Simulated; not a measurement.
# LiPS3 (C2/m): the gap under strain at three levels, part 3 of 4

Aim: how the gap of LiPS3 (C2/m) follows strain, by a semilocal functional, a hybrid and G0W0.

A semilocal functional, HSE06 and G0W0, plane waves, PAW. Known limits of the many-body steps: not at the basis limit; coarse k mesh.

So far. Step 10 (Hydrostatic -3.0 %: HSE06): The gap stands +1.04 eV against PBE. Step 12 (Hydrostatic +1.0 %: PBE): The gap is indirect, with the least direct gap 0.35 eV higher.

### 13. Hydrostatic +1.0 %: G0W0

This step: G0W0 on PBE, plane waves, PAW; PAW set soft_1.

input.yaml reads:

```yaml
crystal:
  lattice:
    - [5.613378, -3.538535, 0.0]
    - [5.613378, 3.538535, 0.0]
    - [-3.8337474575, 0.0, 5.3605136634]
  atoms:
    - { symbol: Li, position: [0.758452996, 0.241547004, 0.0] }
    - { symbol: Li, position: [0.241547004, 0.758452996, 0.0] }
    - { symbol: P, position: [0.1521445617, 0.1521445617, 0.5756000867] }
    - { symbol: P, position: [0.8478554383, 0.8478554383, 0.4243999133] }
    - { symbol: S, position: [0.2216896845, 0.7783103155, 0.5] }
    - { symbol: S, position: [0.7783103155, 0.2216896845, 0.5] }
    - { symbol: S, position: [0.1938198191, 0.1938198191, 0.3171632839] }
    - { symbol: S, position: [0.8061801809, 0.8061801809, 0.6828367161] }
    - { symbol: S, position: [0.321420614, 0.321420614, 0.9343027651] }
    - { symbol: S, position: [0.678579386, 0.678579386, 0.0656972349] }
kpoints:
  mp_grid: { grid: [2, 2, 2] }
hamiltonian:
  xc: pbe
  pseudopotentials: { kind: paw, paw: { folder: soft_1 } }
scf:
  occupations: { method: fixed }
gw:
  n_empty_bands: 777
  ecut_chi: 140
  qp_bands: [v3, c3]
  qp_kpoints: band_edges
  screening: { model: contour_deformation }
```

Started as:

```
> dft run input.yaml --threads 2 --pin off --max-ram 92160MiB --backend cuda --events-out ev --progress --plain --runs-dir out --devices 1 --max-vram 13GiB
```

Numbers of over 12 decimals in the logs are rounded to 6 here.

The program printed:

```text
GPUs: using 1 of 1 available (devices: 1).
[...]
GPU FFT provider: cuFFT
GPU libraries: cuBLAS 13.8.2, cuFFT 12.4.0, cuSOLVER 12.3.4
Crystal: 10 atoms, lattice volume = 212.953 Å³
Basis set: ecut = 420 eV, 4111 PW (Γ)
Bands: 36, of which v1, the nominal top of the filled ones, is band 26 counted from 1 (25 counted from 0)
Symmetry: 4 space group operations
[...]
k-points: 6 of 8
[...]
1    25      2.8541   -17.8409     2.3370   -14.5613  0.7344     1.8861     1.9115  root
[...]
5    26      3.0078   -18.2080     2.2788   -15.0045  0.7387     2.0621     2.0831  root
     5    27      5.9351    -9.8272    -4.1998   -14.6181  0.7479     6.5344     6.5261  root
     5    28      6.2622    -8.7624    -4.1002   -13.4188  0.7671     6.8242     6.8184  root
     5    29      6.9463    -9.1965    -4.2446   -14.0014  0.7520     7.5138     7.5066  root
[key lines of the parts left out:]
SCF converged after 9 iterations
Free energy (F): -7338.795713 eV
Fermi energy:    3.518154 eV
```

It took 18 s on 1 × NVIDIA H100 80GB HBM3 (shared by 6 runs) with 2 threads of AMD EPYC 7R13 (Zen 3), shared host; peak memory 2 GiB; 29 s of CPU time.

This step gave:

```yaml
bands_summed: 803
rpa_eps_infinity_on_this_mesh_eigenvalues: 4.320, 4.658, 5.979
plane_waves_in_the_screening_matrix: 797
g0w0_gap_on_the_mesh: 3.209 eV
k_of_the_valence_top: 0, 0, 0
k_of_the_conduction_bottom: 0, 0, -0.5
starting_gap_on_the_mesh: 1.735 eV
least_direct_g0w0_gap_on_the_computed_points: 3.553 eV
```

The gap on the mesh goes from 1.74 eV to 3.21 eV, a correction of +1.47 eV. Between the two edge states, bare exchange in place of the xc potential would open the gap by 7.72 eV, and correlation takes back 6.24 eV.

### 14. Hydrostatic +1.0 %: HSE06

This step: DFT, HSE06, plane waves, PAW; PAW set soft_1.

Edit input.yaml of step 13 so:

```diff
@@ -17,5 +17,17 @@
 kpoints:
-  mp_grid: { grid: [2, 2, 2] }
+  mp_grid: { grid: [2, 2, 4] }
+  band_path:
+    path:
+      - [0.0, 0.0, 0.0]
+      - [-0.400156, 0.400156, 0.0]
+      - [-0.599844, -0.400156, 0.0]
+      - [-0.5, -0.5, 0.0]
+      - [-0.5, -0.5, 0.5]
+      - [-0.74864416, -0.25135584, 0.5]
+      - [-0.25135584, 0.25135584, 0.5]
+      - [0.0, 0.0, 0.5]
+      - [-0.1, -0.1, 0.0]
+    npoints: 1
 hamiltonian:
-  xc: pbe
+  xc: hse06
   pseudopotentials: { kind: paw, paw: { folder: soft_1 } }
@@ -23,7 +35,4 @@
   occupations: { method: fixed }
-gw:
-  n_empty_bands: 777
-  ecut_chi: 140
-  qp_bands: [v3, c3]
-  qp_kpoints: band_edges
-  screening: { model: contour_deformation }
+  n_extra_bands: 7
+output:
+  eigenvalues: true
```

The program printed:

```text
[...]
GPUs: using 1 of 1 available (devices: 1).
[...]
GPU FFT provider: cuFFT
GPU libraries: cuBLAS 13.8.2, cuFFT 12.4.0, cuSOLVER 12.3.4
Crystal: 10 atoms, lattice volume = 212.953 Å³
Basis set: ecut = 420 eV, 4111 PW (Γ)
Bands: 33, of which v1, the nominal top of the filled ones, is band 26 counted from 1 (25 counted from 0)
Symmetry: 4 space group operations
[...]
k-points: 9 of 16
[...]
E sigma→0 (E₀):  -7343.210738 eV
Fermi energy:    2.825224 eV
[...]
--- Band table (eV; the first three rows and the last of 9) ---
  k-point 0: bands = [... 22 lower, 2.0627, 2.2887, 2.4660, 2.8252, 5.9937, 6.5726, 6.9870, 7.8427, ... 3 higher]
  k-point 1: bands = [... 22 lower, 2.1301, 2.2186, 2.4264, 2.4382, 5.7581, 6.6839, 6.7754, 7.8024, ... 3 higher]
  k-point 2: bands = [... 22 lower, 2.1106, 2.1226, 2.1237, 2.1356, 5.6310, 6.5369, 6.6957, 7.9970, ... 3 higher]
  k-point 8: bands = [... 22 lower, 2.1233, 2.1613, 2.1694, 2.2663, 6.3552, 6.6948, 7.3686, 7.7735, ... 3 higher]
[key lines of the parts left out:]
Free energy (F): -7343.210738 eV
```

Wall time 25 s (1 × NVIDIA H100 80GB HBM3 (shared by 6 runs) with 2 threads); peak memory 1.1 GiB; 31 s of CPU time.

Numbers from this step:

```
gap                  : 2.806 eV
valence top at       : Γ
conduction bottom at : A
least direct gap     : 3.158 eV
```

The gap stands +1.06 eV against PBE.

### 15. Uniaxial along z +0.5 %: relaxing the ions

This step: DFT, PBE, plane waves, PAW; PAW set soft_1.

The cell differs from the one that the last finished run ended in (a 6.636 → 6.570 Å, b 6.636 → 6.570 Å, c 6.590 → 6.547 Å).

input.yaml reads:

```yaml
crystal:
  lattice:
    - [5.5578, -3.5035, 0.0]
    - [5.5578, 3.5035, 0.0]
    - [-3.7957895619, 0.0, 5.3339764671]
  atoms:
    - { symbol: Li, position: [0.7591184309, 0.2408815691, 0.0] }
    - { symbol: Li, position: [0.2408815691, 0.7591184309, 0.0] }
    - { symbol: P, position: [0.1535229576, 0.1535229576, 0.5780140654] }
    - { symbol: P, position: [0.8464770424, 0.8464770424, 0.4219859346] }
    - { symbol: S, position: [0.2240344925, 0.7759655075, 0.5] }
    - { symbol: S, position: [0.7759655075, 0.2240344925, 0.5] }
    - { symbol: S, position: [0.197106774, 0.197106774, 0.3187113102] }
    - { symbol: S, position: [0.802893226, 0.802893226, 0.6812886898] }
    - { symbol: S, position: [0.3227742362, 0.3227742362, 0.940813349] }
    - { symbol: S, position: [0.6772257638, 0.6772257638, 0.059186651] }
kpoints:
  mp_grid: { grid: [4, 4, 4] }
hamiltonian:
  xc: pbe
  pseudopotentials: { kind: paw, paw: { folder: soft_1 } }
scf:
  occupations: { method: fermi_dirac, width: 0.02 }
relax:
  f_tol: 0.01
output:
  write_density: true
  write_potential: true
  elf: true
  volumetric_format: npy
```

The program printed:

```text
GPUs: using 1 of 1 available (devices: 1).
[...]
GPU FFT provider: cuFFT
GPU libraries: cuBLAS 13.8.2, cuFFT 12.4.0, cuSOLVER 12.3.4
Crystal: 10 atoms, lattice volume = 207.724 Å³
Basis set: ecut = 420 eV, 3997 PW (Γ), exchange–correlation on 90×90×90 points (8 copies of the dense FFT grid, shifted against one another)
Bands: 36, of which v1, the nominal top of the filled ones, is band 26 counted from 1 (25 counted from 0)
[...]
- { symbol: Li, position: [0.240843, 0.759157, 0] }
    - { symbol: P, position: [0.153327, 0.153327, 0.577396] }
    - { symbol: P, position: [0.846673, 0.846673, 0.422604] }
    - { symbol: S, position: [0.224049, 0.775951, 0.5] }
    - { symbol: S, position: [0.775951, 0.224049, 0.5] }
    - { symbol: S, position: [0.196975, 0.196975, 0.318902] }
    - { symbol: S, position: [0.803025, 0.803025, 0.681098] }
    - { symbol: S, position: [0.322120, 0.322120, 0.938521] }
    - { symbol: S, position: [0.677880, 0.677880, 0.061479] }
[key lines of the parts left out:]
SCF converged after 5 iterations
Free energy (F): -7338.821814 eV
Fermi energy:    4.640726 eV
```

Run time: 11 s. Hardware: 1 × NVIDIA H100 80GB HBM3 (shared by 6 runs) with 2 threads; peak memory 1 GiB; 7.3 s of CPU time.

Relaxation path:

```csv
step,energy less that of the first step (eV),largest force component (eV/Å)
1,0.0000,0.1777
2,-0.0018,0.0367
3,-0.0020,0.0071
```

Forces are held to the 4 operations that the run works with; a distortion that breaks them can't arise in this run.

The atoms that moved most (Å):

| atom | dx | dy | dz | length |
| --- | --- | --- | --- | --- |
| S9 | 0.001 | 0.000 | -0.012 | 0.012 |
| S10 | -0.001 | 0.000 | 0.012 | 0.012 |

### 16. Uniaxial along z +0.5 %: PBE

input.yaml reads:

```yaml
crystal:
  lattice:
    - [5.5578, -3.5035, 0.0]
    - [5.5578, 3.5035, 0.0]
    - [-3.7957895619, 0.0, 5.3339764671]
  atoms:
    - { symbol: Li, position: [0.7591574428, 0.2408425572, 0.0] }
    - { symbol: Li, position: [0.2408425572, 0.7591574428, 0.0] }
    - { symbol: P, position: [0.1533266722, 0.1533266722, 0.577396024] }
    - { symbol: P, position: [0.8466733278, 0.8466733278, 0.422603976] }
    - { symbol: S, position: [0.2240491899, 0.7759508101, 0.5] }
    - { symbol: S, position: [0.7759508101, 0.2240491899, 0.5] }
    - { symbol: S, position: [0.19697512, 0.19697512, 0.3189022095] }
    - { symbol: S, position: [0.80302488, 0.80302488, 0.6810977905] }
    - { symbol: S, position: [0.3221203266, 0.3221203266, 0.938520907] }
    - { symbol: S, position: [0.6778796734, 0.6778796734, 0.061479093] }
kpoints:
  mp_grid: { grid: [4, 4, 4] }
  band_path:
    path:
      - [0.0, 0.0, 0.0]
      - [-0.400156, 0.400156, 0.0]
      - [-0.599844, -0.400156, 0.0]
      - [-0.5, -0.5, 0.0]
      - [-0.5, -0.5, 0.5]
      - [-0.74864416, -0.25135584, 0.5]
      - [-0.25135584, 0.25135584, 0.5]
      - [0.0, 0.0, 0.5]
      - [-0.1, -0.1, 0.0]
    npoints: 1
hamiltonian:
  xc: pbe
  pseudopotentials: { kind: paw, paw: { folder: soft_1 } }
scf:
  occupations: { method: fermi_dirac, width: 0.02 }
  n_extra_bands: 7
output:
  eigenvalues: true
  forces: true
  stress: true
  write_density: true
  write_potential: true
  elf: true
  volumetric_format: npy
```

The program printed:

```text
[...]
GPUs: using 1 of 1 available (devices: 1).
[...]
GPU FFT provider: cuFFT
GPU libraries: cuBLAS 13.8.2, cuFFT 12.4.0, cuSOLVER 12.3.4
Crystal: 10 atoms, lattice volume = 207.724 Å³
Basis set: ecut = 420 eV, 3997 PW (Γ), exchange–correlation on 90×90×90 points (8 copies of the dense FFT grid, shifted against one another)
[...]
k-point 0: bands = [... 22 lower, 2.9770, 3.2471, 3.3480, 3.7684, 5.8924, 6.4524, 6.7371, 7.6030, ... 3 higher]
  k-point 1: bands = [... 22 lower, 3.0653, 3.1817, 3.3457, 3.3614, 5.6391, 6.5572, 6.5634, 7.5543, ... 3 higher]
  k-point 2: bands = [... 22 lower, 3.0382, 3.0647, 3.0766, 3.0781, 5.5130, 6.3854, 6.5480, 7.7353, ... 3 higher]
  k-point 23: bands = [... 22 lower, 3.0441, 3.0578, 3.1082, 3.2609, 6.2203, 6.5177, 7.2475, 7.5800, ... 3 higher]
[key lines of the parts left out:]
SCF converged after 9 iterations
Free energy (F): -7338.821814 eV
Fermi energy:    4.640723 eV
P = ⅓ Tr σ = 0.9605 GPa (9.605 kbar)
```

The job ended after 8.7 s (1 × NVIDIA H100 80GB HBM3 (shared by 6 runs) with 2 threads; peak memory 1 GiB; 5.8 s of CPU time).

Numbers from this step:

| Quantity | Value |
| --- | --- |
| pressure | 0.9605 GPa |
| gap | 1.745 eV |
| valence top at | Γ |
| conduction bottom at | A |
| least direct gap | 2.101 eV |

The gap is indirect, with the least direct gap 0.36 eV higher.

### 17. Uniaxial along z +0.5 %: G0W0

This step: G0W0 on PBE, plane waves, PAW; PAW set soft_1.

input.yaml, the sections that differ from step 16:

```yaml
kpoints:
  mp_grid: { grid: [2, 2, 2] }
scf:
  occupations: { method: fixed }
gw:
  n_empty_bands: 777
  ecut_chi: 140
  qp_bands: [v3, c3]
  qp_kpoints: band_edges
  screening: { model: contour_deformation }
# crystal, hamiltonian: as in step 16
# output: removed
```

The program printed:

```text
GPUs: using 1 of 1 available (devices: 1).
[...]
GPU FFT provider: cuFFT
GPU libraries: cuBLAS 13.8.2, cuFFT 12.4.0, cuSOLVER 12.3.4
Crystal: 10 atoms, lattice volume = 207.724 Å³
Basis set: ecut = 420 eV, 3997 PW (Γ)
Bands: 36, of which v1, the nominal top of the filled ones, is band 26 counted from 1 (25 counted from 0)
Symmetry: 4 space group operations
[...]
k-points: 6 of 8
[...]
1    25      3.0851   -17.8714     2.3028   -14.6652  0.7365     2.1601     2.1818  root
[...]
5    26      3.2609   -18.2336     2.2773   -15.0505  0.7390     2.3354     2.3550  root
     5    27      6.2200    -9.8855    -4.2311   -14.6819  0.7478     6.7926     6.7852  root
     5    28      6.5197    -8.8150    -4.1309   -13.4772  0.7666     7.0561     7.0509  root
     5    29      7.2507    -9.2199    -4.2986   -14.0557  0.7507     7.7944     7.7879  root
[key lines of the parts left out:]
SCF converged after 9 iterations
Free energy (F): -7338.763544 eV
Fermi energy:    3.771596 eV
```

Run time: 16 s. Hardware: 1 × NVIDIA H100 80GB HBM3 (shared by 6 runs) with 2 threads; peak memory 2 GiB.

This step gave:

```
bands summed                                 : 803
RPA ε∞ on this mesh (eigenvalues)            : 4.557, 4.839, 6.271
plane waves in the screening matrix          : 793
G0W0 gap on the mesh                         : 3.170 eV
k of the valence top                         : 0, 0, 0
k of the conduction bottom                   : 0, 0, -0.5
starting gap on the mesh                     : 1.738 eV
least direct G0W0 gap on the computed points : 3.524 eV
```

The gap on the mesh goes from 1.74 eV to 3.17 eV, a correction of +1.43 eV. Between the two edge states, bare exchange in place of the xc potential would open the gap by 7.71 eV, and correlation takes back 6.28 eV.

### 18. Uniaxial along z +0.5 %: HSE06

This step: DFT, HSE06, plane waves, PAW; PAW set soft_1.

Edit input.yaml of step 17 so:

```diff
@@ -17,5 +17,17 @@
 kpoints:
-  mp_grid: { grid: [2, 2, 2] }
+  mp_grid: { grid: [2, 2, 4] }
+  band_path:
+    path:
+      - [0.0, 0.0, 0.0]
+      - [-0.400156, 0.400156, 0.0]
+      - [-0.599844, -0.400156, 0.0]
+      - [-0.5, -0.5, 0.0]
+      - [-0.5, -0.5, 0.5]
+      - [-0.74864416, -0.25135584, 0.5]
+      - [-0.25135584, 0.25135584, 0.5]
+      - [0.0, 0.0, 0.5]
+      - [-0.1, -0.1, 0.0]
+    npoints: 1
 hamiltonian:
-  xc: pbe
+  xc: hse06
   pseudopotentials: { kind: paw, paw: { folder: soft_1 } }
@@ -23,7 +35,8 @@
   occupations: { method: fixed }
-gw:
-  n_empty_bands: 777
-  ecut_chi: 140
-  qp_bands: [v3, c3]
-  qp_kpoints: band_edges
-  screening: { model: contour_deformation }
+  n_extra_bands: 7
+output:
+  eigenvalues: true
+  write_density: true
+  write_potential: true
+  elf: true
+  volumetric_format: npy
```

The program printed:

```text
[...]
GPUs: using 1 of 1 available (devices: 1).
[...]
GPU FFT provider: cuFFT
GPU libraries: cuBLAS 13.8.2, cuFFT 12.4.0, cuSOLVER 12.3.4
Crystal: 10 atoms, lattice volume = 207.724 Å³
Basis set: ecut = 420 eV, 3997 PW (Γ)
Bands: 33, of which v1, the nominal top of the filled ones, is band 26 counted from 1 (25 counted from 0)
Symmetry: 4 space group operations
[...]
k-points: 9 of 16
[...]
E sigma→0 (E₀):  -7343.188544 eV
Fermi energy:    3.080625 eV
[...]
--- Band table (eV; the first three rows and the last of 9) ---
  k-point 0: bands = [... 22 lower, 2.2888, 2.5937, 2.7134, 3.0806, 6.2597, 6.8006, 7.2559, 8.0525, ... 3 higher]
  k-point 1: bands = [... 22 lower, 2.3785, 2.5166, 2.6569, 2.6574, 6.0117, 6.9117, 7.0092, 7.9940, ... 3 higher]
  k-point 2: bands = [... 22 lower, 2.3290, 2.3408, 2.3560, 2.3998, 5.8859, 6.7839, 6.9120, 8.1805, ... 3 higher]
  k-point 8: bands = [... 22 lower, 2.3539, 2.3554, 2.4147, 2.5229, 6.6408, 6.9525, 7.6789, 7.9856, ... 3 higher]
[key lines of the parts left out:]
Free energy (F): -7343.188544 eV
```

Elapsed: 17 s, on 1 × NVIDIA H100 80GB HBM3 (shared by 6 runs) with 2 threads; peak memory 1.1 GiB; 25 s of CPU time.

Numbers from this step:

| Item | Value |
| --- | --- |
| gap | 2.805 eV |
| valence top at | Γ |
| conduction bottom at | A |
| least direct gap | 3.163 eV |

The gap stands +1.06 eV against PBE.

### 19. Biaxial in xy -4.0 %: relaxing the ions

This step: DFT, PBE, plane waves, PAW; PAW set soft_1.

The cell differs from the one that the last finished run ended in (a 6.570 → 6.307 Å, b 6.570 → 6.307 Å, c 6.547 → 6.438 Å, α 119.4 → 118.6°, β 119.4 → 118.6°).

input.yaml reads:

```yaml
crystal:
  lattice:
    - [5.335488, -3.36336, 0.0]
    - [5.335488, 3.36336, 0.0]
    - [-3.6439579794, 0.0, 5.3074392707]
  atoms:
    - { symbol: Li, position: [0.7591184309, 0.2408815691, 0.0] }
    - { symbol: Li, position: [0.2408815691, 0.7591184309, 0.0] }
    - { symbol: P, position: [0.1535229576, 0.1535229576, 0.5780140654] }
    - { symbol: P, position: [0.8464770424, 0.8464770424, 0.4219859346] }
    - { symbol: S, position: [0.2240344925, 0.7759655075, 0.5] }
    - { symbol: S, position: [0.7759655075, 0.2240344925, 0.5] }
    - { symbol: S, position: [0.197106774, 0.197106774, 0.3187113102] }
    - { symbol: S, position: [0.802893226, 0.802893226, 0.6812886898] }
    - { symbol: S, position: [0.3227742362, 0.3227742362, 0.940813349] }
    - { symbol: S, position: [0.6772257638, 0.6772257638, 0.059186651] }
kpoints:
  mp_grid: { grid: [4, 4, 4] }
hamiltonian:
  xc: pbe
  pseudopotentials: { kind: paw, paw: { folder: soft_1 } }
scf:
  occupations: { method: fermi_dirac, width: 0.02 }
relax:
  f_tol: 0.01
```

The program printed:

```text
GPUs: using 1 of 1 available (devices: 1).
[...]
GPU FFT provider: cuFFT
GPU libraries: cuBLAS 13.8.2, cuFFT 12.4.0, cuSOLVER 12.3.4
Crystal: 10 atoms, lattice volume = 190.486 Å³
Basis set: ecut = 420 eV, 3753 PW (Γ), exchange–correlation on 90×90×90 points (8 copies of the dense FFT grid, shifted against one another)
Bands: 36, of which v1, the nominal top of the filled ones, is band 26 counted from 1 (25 counted from 0)
[...]
- { symbol: Li, position: [0.236433, 0.763567, 0] }
    - { symbol: P, position: [0.157170, 0.157170, 0.581952] }
    - { symbol: P, position: [0.842830, 0.842830, 0.418048] }
    - { symbol: S, position: [0.234316, 0.765684, 0.5] }
    - { symbol: S, position: [0.765684, 0.234316, 0.5] }
    - { symbol: S, position: [0.205963, 0.205963, 0.321752] }
    - { symbol: S, position: [0.794037, 0.794037, 0.678248] }
    - { symbol: S, position: [0.322878, 0.322878, 0.947012] }
    - { symbol: S, position: [0.677122, 0.677122, 0.052988] }
[key lines of the parts left out:]
SCF converged after 4 iterations
Free energy (F): -7338.584932 eV
Fermi energy:    5.616150 eV
```

Wall time 6.5 s (1 × NVIDIA H100 80GB HBM3 (shared by 6 runs) with 2 threads); peak memory 0.95 GiB; 5.4 s of CPU time.

Step by step:

```csv
step,energy less that of the first step (eV),largest force component (eV/Å)
1,0.0000,1.8312
2,-0.1835,0.5272
3,-0.2167,0.1745
4,-0.2187,0.0127
5,-0.2188,0.0103
6,-0.2188,0.0021
```

Forces are held to the 4 operations that the run works with; a distortion that breaks them can't arise in this run.

The atoms that moved most (Å):

```
atom      dx      dy      dz  length
  S8  -0.083   0.000  -0.016   0.085
  S7   0.083   0.000   0.016   0.085
  S5   0.000  -0.069   0.000   0.069
  S6   0.000   0.069   0.000   0.069
 S10   0.021   0.000  -0.033   0.039
  S9  -0.021   0.000   0.033   0.039
  P3   0.025   0.000   0.021   0.032
  P4  -0.025   0.000  -0.021   0.032
```

The relaxed structure:

```cif
data_structure
_symmetry_space_group_name_H-M 'P 1'
_symmetry_Int_Tables_number 1
_cell_length_a 6.3071
_cell_length_b 6.3071
_cell_length_c 6.4380
_cell_angle_alpha 118.608
_cell_angle_beta 118.608
_cell_angle_gamma 64.453
_cell_volume 190.49
loop_
_atom_site_label
_atom_site_type_symbol
_atom_site_fract_x
_atom_site_fract_y
_atom_site_fract_z
_atom_site_occupancy
Li1 Li 0.76357 0.23643 0.00000 1
Li2 Li 0.23643 0.76357 0.00000 1
P3 P 0.15717 0.15717 0.58195 1
P4 P 0.84283 0.84283 0.41805 1
S5 S 0.23432 0.76568 0.50000 1
S6 S 0.76568 0.23432 0.50000 1
S7 S 0.20596 0.20596 0.32175 1
S8 S 0.79404 0.79404 0.67825 1
S9 S 0.32288 0.32288 0.94701 1
S10 S 0.67712 0.67712 0.05299 1
```

(Continued in part 4 of 4.)

[Paths, hosts, dates, memory and timing lines, banners, echoed tables and standing remarks are left out of the program output.]

[Logs are printed without paths, hosts, clocks, repeated set-up lines and the standing remarks that a program may print on its own settings, such as how far it seeks lower states.]

[Runs of the session that timed out or met a known fault of the program may be left out.]

[Cells called generated may have been cut or substituted from an entry of the Crystallography Open Database or the Materials Project.]

[Hosts, paths, dates, database ids (printed as entryN), source tags and the programs' standing remarks are cut or masked in the printed files.]
